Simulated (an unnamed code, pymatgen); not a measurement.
## TiMnAg2S4, a series: strain component yz (engineering shear)

Space group I-42m (no. 121), a = 5.4999 Å, c = 11.2324 Å.

```csv
site,atom,x,y,z
4d,Ag,0,1/2,1/4
2a,Mn,0,0,0
2b,Ti,1/2,1/2,0
8i,S,0.7555,0.7555,0.3879
```

A made-up structure: cell and coordinates come from a PBEsol relaxation of a made-up starting structure.

Calculated pattern (pymatgen): kinematic powder X-ray diffraction, neutral independent atoms without anomalous dispersion, Lorentz-polarisation factor of an unpolarised beam without monochromator, isotropic B of 1.03 Å² (Ag), 1.5 Å² (Mn), 1.91 Å² (Ti) and 1.57 Å² (S).

Radiation: Co Kα (mean) X-rays, λ = 1.79026 Å; lines of intensity 1 or more. The frame has x along a, y in the ab plane and z along c*. The series: strain component yz (engineering shear), fractional coordinates held.

Lines within 0.002° are merged and each list is scaled to its strongest, cut at its first lines and, in the strained lists, at 1. Unstrained pattern:

```tsv
2θ (°)	d (Å)	I	hkl
18.342	5.6162	7.2	002
26.614	3.8890	9.7	110
32.516	3.1973	100.0	112
37.177	2.8081	5.6	004
37.993	2.7500	9.9	200
42.499	2.4698	7.8	202
46.305	2.2766	5.0	114
54.206	1.9647	33.0	204
54.818	1.9445	16.3	220
57.129	1.8721	1.2	006
58.307	1.8375	1.6	222
```

Strain +0.01: cell a = 5.4999 Å, b = 5.5000 Å, c = 11.2326 Å, α = 89.43°, β = 90.00°, γ = 90.00°; space group C2.

```csv
2θ (°),I,hkl
18.343,14.3,002
26.614,19.2,110
32.406,100.0,112
32.628,98.1,1 1 -2
37.178,11.2,004
37.993,19.7,"200, 020"
42.325,3.9,022
42.500,7.7,202
42.677,3.8,0 2 -2
46.142,5.0,114
46.471,4.9,1 1 -4
53.915,16.7,024
54.208,32.7,204
54.501,16.1,0 2 -4
54.819,32.3,220
57.132,2.4,006
58.168,1.6,222
58.448,1.6,2 2 -2
```

Strain +0.03: cell a = 5.4999 Å, b = 5.5005 Å, c = 11.2337 Å, α = 88.28°, β = 90.00°, γ = 90.00°; space group C2.

| 2θ (°) | I | hkl |
| --- | --- | --- |
| 18.348 | 14.0 | 002 |
| 26.619 | 18.8 | 110 |
| 32.190 | 100.0 | 112 |
| 32.854 | 94.4 | 1 1 -2 |
| 37.190 | 10.9 | 004 |
| 37.993 | 9.7 | 200 |
| 38.006 | 9.7 | 020 |
| 41.984 | 3.9 | 022 |
| 42.502 | 7.6 | 202 |
| 43.040 | 3.7 | 0 2 -2 |
| 45.823 | 5.0 | 114 |
| 46.810 | 4.7 | 1 1 -4 |
| 53.342 | 17.0 | 024 |
| 54.216 | 32.1 | 204 |
| 54.828 | 31.7 | 220 |
| 55.101 | 15.2 | 0 2 -4 |
| 57.150 | 2.4 | 006 |
| 57.898 | 1.6 | 222 |
| 58.737 | 1.5 | 2 2 -2 |

At strain +0.03, 112 at 32.516° splits into 32.190° (112) and 32.854° (1 1 -2); 204 at 54.206° splits into 53.342° (024), 54.216° (204) and 55.101° (0 2 -4); 220 at 54.818° hardly moves; 200 at 37.993° splits into 37.993° (200) and 38.006° (020). The symmetry falls from I-42m to C2. A line shifts by Δ(2θ) = −2 tan θ Δd/d, more at high angle for equal Δd/d.

Wall times in the study that this comes from, which may hold more runs than are used here (TiMnAg2S4), all on 4 threads of AMD EPYC 9R14 (Zen 4), shared host:

| program | run | level | atoms | k-mesh | cutoff | runs | wall time |
| --- | --- | --- | --- | --- | --- | --- | --- |
| pymatgen | X-ray powder pattern | – | – | – | – | 3 | 1.7 to 1.8 s each |
| unnamed code | cell relaxation | PBEsol, spin-polarised | 8 | 7×7×7 | 420 eV | 1 | 1.8 min |

[Logs are printed without paths, hosts, clocks, repeated set-up lines and the standing remarks that a program may print on its own settings, such as how far it seeks lower states.]

[A formula made up here can match a known compound.]
